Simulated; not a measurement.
Records of electronic-structure calculations.

```
! title: Pt wire along [111], 13 atoms a period: bands along the axis
! method: DFT PBE, plane waves, PAW; relaxation of a wire's period; PAW set soft_1 (and 1 further level or step)
! program: unnamed code
! settings of one run: cutoff 420 eV, 1×1×12 k-mesh, Fermi-Dirac occupations, smearing width 0.05 eV, PAW set soft 1
! cost: 2 runs, 4 min in all on 4 threads of Arm Neoverse V1, shared host (the runs of this entry)
! notes: Values taken over the cell’s volume include its vacuum. Spin-orbit coupling is left out. Spin-orbit coupling is left out, which matters for the bands of heavy atoms.
! cell length, PBE: 6.322 Å
! ballistic conductance by band crossings, a lower bound, PBE: 3 G₀
CELL_PARAMETERS angstrom
12.41400 0.00000 0.00000
0.00000 11.66200 0.00000
0.00000 0.00000 6.32163
ATOMIC_POSITIONS crystal
Pt 0.39072 0.29904 0.99951
Pt 0.50002 0.50001 0.00000
Pt 0.60931 0.29904 0.99951
Pt 0.71870 0.50001 0.00000
Pt 0.38654 0.43051 0.33859
Pt 0.50002 0.63919 0.33914
Pt 0.61349 0.43051 0.33859
Pt 0.38654 0.56951 0.66141
Pt 0.50002 0.36083 0.66086
Pt 0.61349 0.56951 0.66141
Pt 0.28133 0.50001 0.00000
Pt 0.39072 0.70098 0.00049
Pt 0.60931 0.70098 0.00049
```

[Logs are printed without paths, hosts, clocks, repeated set-up lines and the standing remarks that a program may print on its own settings, such as how far it seeks lower states.]

[Hosts, paths, dates, database ids (printed as entryN), source tags and the programs' standing remarks are cut or masked in the printed files.]
